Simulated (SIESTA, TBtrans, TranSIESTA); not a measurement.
# Green-function transport: 7 atomic layers of AlAs(001), As-terminated, between Pd(100) leads (relaxed at zero bias, lead layers held), part 2 of 4

A study of how the conductance of 7 atomic layers of AlAs(001), As-terminated, between Pd(100) leads (relaxed at zero bias, lead layers held) changes with the level of theory. The current runs along the third cell vector; the first and last atoms are layers of the leads.

SIESTA 5.4.2, TranSIESTA 5.4.2 and TBtrans 5.4.2; PBE, numerical atomic orbitals (DZP), PseudoDojo norm-conserving files converted to PSML; other levels are named step by step (the session's first sound run).

So far. Step 2 (Relaxing the channel): The path lists 5 of the run's 6 geometries; the energy of the last one is missing from the table. From the first geometry to the last the energy changes by -0.290 eV. Step 3 (Bulk run of the lead): SIESTA lists orbital radii in bohr. The longest on the lead's atoms, 7.50 bohr, is 3.97 Å, so two such orbitals overlap up to 7.94 Å; the nearest atoms of layers two apart are 10.05 Å apart.

In doubt: a PseudoDojo file used here is known to give poor structures and forces, which bears on pressures, cells, forces and phonons.

### Step 4. Self-consistent junction, 0 V

This step: PBE, numerical atomic orbitals (DZP), PseudoDojo norm-conserving files converted to PSML; open system by non-equilibrium Green functions (TranSIESTA 5.4.2).

System of this step: 7 atomic layers of AlAs(001), As-terminated, between Pd(100) leads as built, then relaxed. The cell holds 33 atoms: 26 Pd, 4 As and 3 Al. Cell: a = 3.940 Å, b = 3.940 Å, c = 36.023 Å, α = 90.0°, β = 90.0°, γ = 90.0°. Regions: left electrode layer, 8 atoms (8 Pd); scattering region, 17 atoms (10 Pd, 4 As and 3 Al); right electrode layer, 8 atoms (8 Pd). The structure's axis is c.

The scattering region is made self-consistent with the leads attached; the density comes from a contour in the complex plane, and the charge is free to flow in or out.

The input, DEV.fdf:

```
SystemLabel DEV
NumberOfAtoms 33
NumberOfSpecies 3
%block ChemicalSpeciesLabel
  1 46 Pd
  2 33 As
  3 13 Al
%endblock ChemicalSpeciesLabel
LatticeConstant 1.0 Ang
%block LatticeVectors
  3.940000 0.000000 0.000000
  0.000000 3.940000 0.000000
  0.000000 0.000000 36.023043
%endblock LatticeVectors
AtomicCoordinatesFormat Ang
%block AtomicCoordinatesAndAtomicSpecies
  0.000000 0.000000 0.985000 1
  1.970000 1.970000 0.985000 1
  1.970000 0.000000 2.955000 1
  0.000000 1.970000 2.955000 1
  0.000000 0.000000 4.925000 1
  1.970000 1.970000 4.925000 1
  1.970000 0.000000 6.895000 1
  0.000000 1.970000 6.895000 1
  0.000000 0.000000 8.900222 1
  1.970000 1.970000 8.850832 1
  1.970000 -0.000000 10.825780 1
  -0.000000 1.970000 10.943877 1
  0.000000 0.000000 12.526812 2
  1.970000 -0.000000 14.065698 3
  1.970000 1.970000 15.543297 2
  0.000000 1.970000 17.026045 3
  0.000000 -0.000000 18.509163 2
  1.970000 -0.000000 19.986962 3
  1.970000 1.970000 21.526813 2
  1.970000 -0.000000 23.229038 1
  -0.000000 1.970000 23.110844 1
  0.000000 0.000000 25.203311 1
  1.970000 1.970000 25.154498 1
  1.970000 0.000000 27.148916 1
  -0.000000 1.970000 27.163213 1
  0.000000 0.000000 29.128043 1
  1.970000 1.970000 29.128043 1
  1.970000 0.000000 31.098043 1
  0.000000 1.970000 31.098043 1
  0.000000 0.000000 33.068043 1
  1.970000 1.970000 33.068043 1
  1.970000 0.000000 35.038043 1
  0.000000 1.970000 35.038043 1
%endblock AtomicCoordinatesAndAtomicSpecies
XC.Functional GGA
XC.Authors PBE
PAO.BasisSize DZP
PAO.EnergyShift 0.01 Ry
PAO.SplitNorm 0.15
Mesh.Cutoff 300 Ry
ElectronicTemperature 300 K
Spin non-polarized
MaxSCFIterations 200
SCF.MustConverge true
SCF.DM.Tolerance 0.002
SCF.H.Tolerance 0.03 eV
TS.SCF.DM.Tolerance 0.0001
TS.SCF.H.Tolerance 2.205e-04 Ry
SCF.Mixer.Method Pulay
SCF.Mixer.Weight 0.05
SCF.Mixer.History 10
WriteMullikenPop 1
%block kgrid.MonkhorstPack
  8 0 0 0.0
  0 8 0 0.0
  0 0 2 0.0
%endblock kgrid.MonkhorstPack
%block TS.Elecs
  Left
  Right
%endblock TS.Elecs
%block TS.Elec.Left
  HS ELEC.TSHS
  DM-init bulk
  chemical-potential Left
  semi-inf-direction -A3
  electrode-position 1
  bulk true
  Eta 0.0001 eV
  Out-of-core true
  tbt.Out-of-core false
%endblock TS.Elec.Left
%block TS.Elec.Right
  HS ELEC.TSHS
  DM-init bulk
  chemical-potential Right
  semi-inf-direction +A3
  electrode-position end -1
  bulk true
  Eta 0.0001 eV
  Out-of-core true
  tbt.Out-of-core false
%endblock TS.Elec.Right
%block TS.ChemPots
  Left
  Right
%endblock TS.ChemPots
%block TS.ChemPot.Left
  mu V/2
  contour.eq
    begin
      C-Left
      T-Left
    end
%endblock TS.ChemPot.Left
%block TS.Contour.C-Left
  part circle
  from -110.0 eV + V/2 to -10 kT + V/2
  points 40
  method g-legendre
%endblock TS.Contour.C-Left
%block TS.Contour.T-Left
  part tail
  from prev to inf
  points 10
  method g-fermi
%endblock TS.Contour.T-Left
%block TS.ChemPot.Right
  mu -V/2
  contour.eq
    begin
      C-Right
      T-Right
    end
%endblock TS.ChemPot.Right
%block TS.Contour.C-Right
  part circle
  from -110.0 eV - V/2 to -10 kT - V/2
  points 40
  method g-legendre
%endblock TS.Contour.C-Right
%block TS.Contour.T-Right
  part tail
  from prev to inf
  points 10
  method g-fermi
%endblock TS.Contour.T-Right
TS.Elecs.Neglect.Principal true
TS.Contours.Eq.Pole 2.5 eV
%block TS.Contours.nEq
  neq
%endblock TS.Contours.nEq
%block TS.Contour.nEq.neq
  part line
  from -|V|/2 - 5 kT to |V|/2 + 5 kT
  delta 0.02 eV
  method mid-rule
%endblock TS.Contour.nEq.neq
Diag.ParallelOverK true
SaveElectrostaticPotential true
DM.UseSaveDM true
SolutionMethod transiesta
TS.Voltage 0 eV
TS.SCF.dQ.Converge false
TS.Contours.nEq.Eta 0.005 eV
```

The run is started by

```console
$ OMP_NUM_THREADS=1 mpirun -n 4 siesta DEV.fdf > dzp.scf0.out
```

The log of the run:

```text
[set-up: chosen lines alone; mixer, timer, moment and ruler lines and repeats of a warning are left out throughout]
                           *  WELCOME TO SIESTA  *
reinit: Reading from file DEV.fdf
reinit: System Label: DEV
Semicore shell(s) with  8 electrons included in the valence for Pd
Semicore shell(s) with 10 electrons included in the valence for As
# WARNING: This information might be incomplete!
siesta: System type = bulk
initatomlists: Number of atoms, orbitals, and projectors:     33   605   594
redata: Spin configuration                          = none
redata: Mesh Cutoff                                 =   300.0000 Ry
redata: Max. number of SCF Iter                     =      200
Total number of electrons:   537.000000
siesta: k-grid: Number of k-points = 77
Electrode: Left has very few k-points in the semi-infinite direction, at least 20 is recommended.
ts: Voltage                                         =    0.0000 Volts
ts: Electronic temperature                          =  300.000000 K
ts: Solution method                                 =    BTD
ts:           >> Electrodes <<
ts: >> Left
ts:   Semi-infinite direction for electrode         = negative wrt. E3
ts:   Chemical shift                                =    0.000000 eV
ts:   Electronic temperature                        =  300.000000 K
ts:   Bulk H, S in electrode region                 =    T
ts: >> Right
ts:   Semi-infinite direction for electrode         = positive wrt. E3
ts:   Chemical shift                                =    0.000000 eV
ts:   Electronic temperature                        =  300.000000 K
ts:   Bulk H, S in electrode region                 =    T
ts:            >> Residual contour <<
ts:    Number of poles                              =   16
ts:          >> Equilibrium contour <<
 Left principal cell is perfect!
 Right principal cell is perfect!
Attempting to read DM, EDM from TSDE file... Failed...
Attempting to read DM from file... Failed...
transiesta: Initialization run using siesta
InitMesh: MESH = 48 x 48 x 384 = 884736
InitMesh: Mesh cutoff (required, used) =   300.000   314.054 Ry
[...]
iscf     Eharris(eV)        E_KS(eV)     FreeEng(eV)     dDmax    Ef(eV) dHmax(eV)
   scf:    1  -107204.414193  -107478.649251  -107478.768457  1.298788 -4.784202106.903953
   scf:    2   -85577.917411  -100662.452898  -100662.520079  0.746384 -5.923677**********
   scf:    3  -106979.612900  -107452.914544  -107453.029401  0.715242 -4.605371 69.012274
   scf:    4  -107551.781465  -107548.192602  -107548.314184  0.120529 -4.923408 42.806786
   scf:    5  -107561.664811  -107560.224439  -107560.346380  0.038457 -5.024931 10.272569
   scf:    6  -107560.372348  -107560.324372  -107560.446360  0.002099 -5.027894 10.381954
   scf:    7  -107559.980069  -107560.239191  -107560.361451  0.006543 -5.043185 14.088939
   scf:    8  -107555.042173  -107559.117069  -107559.243253  0.062006 -5.312096 24.433006
   scf:    9  -107563.922228  -107563.386987  -107563.514587  0.046992 -5.553709  3.703788
   scf:   10  -107563.750177  -107563.716976  -107563.845232  0.015658 -5.626333  0.976528
   scf:   11  -107563.489396  -107563.647676  -107563.776136  0.005040 -5.636911  4.100796
   scf:   12  -107563.766904  -107563.748287  -107563.876618  0.008840 -5.664915  2.985756
   scf:   13  -107563.814075  -107563.801292  -107563.929765  0.004879 -5.679670  0.796854
   scf:   14  -107563.807958  -107563.806112  -107563.934974  0.002970 -5.689162  0.328832
   scf:   15  -107563.811845  -107563.809511  -107563.938890  0.002485 -5.686615  0.272997
   scf:   16  -107563.811105  -107563.810491  -107563.940261  0.001450 -5.685243  0.354950
   scf:   17  -107563.811265  -107563.811070  -107563.941635  0.002325 -5.688580  0.158283
   scf:   18  -107563.810017  -107563.810678  -107563.941819  0.001800 -5.692662  0.113057
   scf:   19  -107563.810676  -107563.810768  -107563.942030  0.000477 -5.690991  0.048205
   scf:   20  -107563.810734  -107563.810766  -107563.942073  0.000275 -5.690174  0.029215
SCF Convergence by DM+H criterion
max |DM_out - DM_in|         :     0.0002754622
max |H_out - H_in|      (eV) :     0.0292153803
SCF cycle converged after 20 iterations
[...]
*  WELCOME TO TRANSIESTA  *
[...]
transiesta: Initializing bulk DM in electrodes.
[...]
transiesta: Charge distribution, target =    537.00000
Total charge                  [Q]  :    536.99078
Device                        [D]  :    247.84297
Left                          [E1] :   142.80365
Left                 / device [C1] :     1.15285
Right                         [E2] :   142.80365
Right                / device [C2] :     1.19131
Other                         [O]  :      1.19635
Excess charge                [dQ]  : -9.21791E-03
ts-q:         D        E1        C1        E2        C2         dQ
ts-q:  1084.127   142.804 -1666.985   142.804    -5.300 -0.838E+03
[...]
iscf     Eharris(eV)        E_KS(eV)     FreeEng(eV)     dDmax    Ef(eV) dHmax(eV)
ts-scf:    1 31650413.335976 10279576.577549 10279576.577549********** -5.690174**********
ts-q:    24.300   142.804    -0.093   142.804    -2.063 -0.228E+03
[... further lines left out ...]
ts-q:     0.050   142.804    -0.079   142.804    -0.055 -0.250E+03
ts-scf:   12    43718.598845    43720.724717    43720.724717  0.048285 -5.690174119.146815
ts-q:     0.050   142.804    -0.078   142.804    -0.055 -0.250E+03
ts-scf:   13    43720.413258    43721.706145    43721.706145  0.028545 -5.690174  3.411047
ts-q:     0.050   142.804    -0.078   142.804    -0.055 -0.250E+03
ts-scf:   14    43721.676667    43721.792159    43721.792159  0.002528 -5.690174  7.207627
ts-q:     0.050   142.804    -0.078   142.804    -0.055 -0.250E+03
ts-scf:   15    43721.809636    43721.736234    43721.736234  0.001630 -5.690174  0.229425
ts-q:     0.050   142.804    -0.078   142.804    -0.055 -0.250E+03
ts-scf:   16    43721.734908    43721.736708    43721.736708  0.000018 -5.690174  0.218722
ts-q:     0.050   142.804    -0.078   142.804    -0.055 -0.250E+03
ts-scf:   17    43721.735472    43721.737168    43721.737168  0.000018 -5.690174  0.207766
ts-q:     0.050   142.804    -0.078   142.804    -0.055 -0.250E+03
ts-scf:   18    43721.735994    43721.737605    43721.737605  0.000017 -5.690174  0.197361
ts-q:     0.050   142.804    -0.078   142.804    -0.055 -0.250E+03
ts-scf:   19    43721.736490    43721.738021    43721.738021  0.000016 -5.690174  0.187463
ts-q:     0.050   142.804    -0.078   142.804    -0.055 -0.250E+03
ts-scf:   20    43721.736983    43721.738412    43721.738412  0.000015 -5.690174  0.178036
ts-q:     0.050   142.804    -0.078   142.804    -0.055 -0.250E+03
ts-scf:   21    43721.732189    43721.740989    43721.740989  0.000103 -5.690174  0.112201
ts-q:     0.050   142.804    -0.078   142.804    -0.055 -0.250E+03
ts-scf:   22    43721.727098    43721.745891    43721.745891  0.000181 -5.690174  0.000183
ts-q:     0.050   142.804    -0.078   142.804    -0.055 -0.250E+03
ts-scf:   23    43721.745892    43721.745891    43721.745891  0.000000 -5.690174  0.000174
SCF Convergence by DM+H criterion
max |DM_out - DM_in|         :     0.0000000207
max |H_out - H_in|      (eV) :     0.0001740966
     Q(TS) - Q(dev)          :  -250.2796589329
SCF cycle converged after 23 iterations
[...]
siesta: E_KS(eV) =            64008.2420
[...]
Max 9522.851680    constrained
[...]
Max 9522.851680    constrained
[...]
transiesta: Charge distribution, target =    537.00000
Total charge                  [Q]  :    286.72034
Device                        [D]  :      0.04963
Left                          [E1] :   142.80365
Left                 / device [C1] :    -0.07764
Right                         [E2] :   142.80365
Right                / device [C2] :    -0.05530
Other                         [O]  :      1.19635
Excess charge                [dQ]  : -2.50280E+02
[...]
siesta: Final energy (eV):
siesta:  Band Struct. = -246556.151049
siesta:       Kinetic =   19740.727886
siesta:       Hartree = -868643.006900
siesta:         Edftu =       0.000000
siesta:       Eso     =       0.000000
siesta:    Ext. field =       0.000000
siesta:         Exch. =  -11604.965434
siesta:         Corr. =    -632.116983
siesta:     Bulk bias =       0.000000
siesta:   Exch.-corr. =  -12237.082418
siesta:  Ion-electron =  854155.253026
siesta:       Ion-ion =   70992.350431
siesta:       Ekinion =       0.000000
siesta: D3 dispersion =       0.000000
siesta:         Total =   64008.242025
ts:         E-dN  =       0.000000
ts:     Band Stru =     153.312731
ts:       Kinetic =       1.075747
ts:      Ion-elec =  853608.409031
ts:         Total =   43721.745891
siesta:         Fermi =      -5.690174
[...]
WARNING: BASIS_ENTHALPY and BASIS_HARRIS_ENTHALPY files are deprecated. They will be removed in future releases.
[...]
Job completed
Job completed
```

Wall time 16 min (4 MPI ranks of Arm Neoverse V1, shared host); peak memory 1.6 GiB.

The run finished; it serves as a test, and its numbers are not taken as the result.

The cycle met its tolerances with 250 electrons missing, so this case is not a sound solution and its transmission is not used. The charge balance is the check that shows it.

### Step 5. Self-consistent junction, 0 V, case periodic cell

This step: PBE, numerical atomic orbitals (DZP), PseudoDojo norm-conserving files converted to PSML; periodic run of the junction (SIESTA 5.4.2).

Changed here: periodic cell. A periodic run needs no contour and no self-energies in its cycle; at zero bias it agrees with the open one where the leads screen well.

Changes to DEV.fdf since step 4:

```diff
@@ -60,6 +60,4 @@
 SCF.MustConverge true
-SCF.DM.Tolerance 0.002
-SCF.H.Tolerance 0.03 eV
-TS.SCF.DM.Tolerance 0.0001
-TS.SCF.H.Tolerance 2.205e-04 Ry
+SCF.DM.Tolerance 0.0001
+SCF.H.Tolerance 0.001 eV
 SCF.Mixer.Method Pulay
@@ -157,5 +155,3 @@
 DM.UseSaveDM true
-SolutionMethod transiesta
-TS.Voltage 0 eV
-TS.SCF.dQ.Converge false
-TS.Contours.nEq.Eta 0.005 eV
+SolutionMethod diagon
+TS.HS.Save true
```

The run is started by

```console
$ OMP_NUM_THREADS=1 mpirun -n 4 siesta DEV.fdf > periodic.scf0.out
```

The log of the run:

```text
[...]
initatomlists: Number of atoms, orbitals, and projectors:     33   605   594
siesta: k-grid: Number of k-points = 77
Attempting to read DM from file... Failed...
InitMesh: MESH = 48 x 48 x 384 = 884736
[...]
iscf     Eharris(eV)        E_KS(eV)     FreeEng(eV)     dDmax    Ef(eV) dHmax(eV)
[...]
scf:   31  -107563.810723  -107563.810726  -107563.942217  0.000025 -5.045220  0.004481
   scf:   32  -107563.810740  -107563.810733  -107563.942218  0.000058 -5.045182  0.001254
   scf:   33  -107563.810736  -107563.810735  -107563.942219  0.000019 -5.045161  0.001195
   scf:   34  -107563.810731  -107563.810733  -107563.942219  0.000025 -5.045154  0.000369
[...]
SCF Convergence by DM+H criterion
max |DM_out - DM_in|         :     0.0000252788
max |H_out - H_in|      (eV) :     0.0003692425
SCF cycle converged after 34 iterations
siesta:         Total = -107563.810733
siesta:         Fermi =      -5.045154
Job completed
```

Elapsed: 11 min, on 4 MPI ranks; peak memory 1.6 GiB.

Counted from each run's Fermi level, the end layer's on-site energies lie 0.013 eV from those of the bulk electrode, a small step on average.

(Continued in part 3 of 4.)

[Logs are printed without paths, hosts, clocks, repeated set-up lines and the standing remarks that a program may print on its own settings, such as how far it seeks lower states.]

[Hosts, paths, dates, database ids (printed as entryN), source tags and the programs' standing remarks are cut or masked in the printed files.]

[The hand estimate by Mott's formula is printed only where it lies within 25 % of the full integral.]
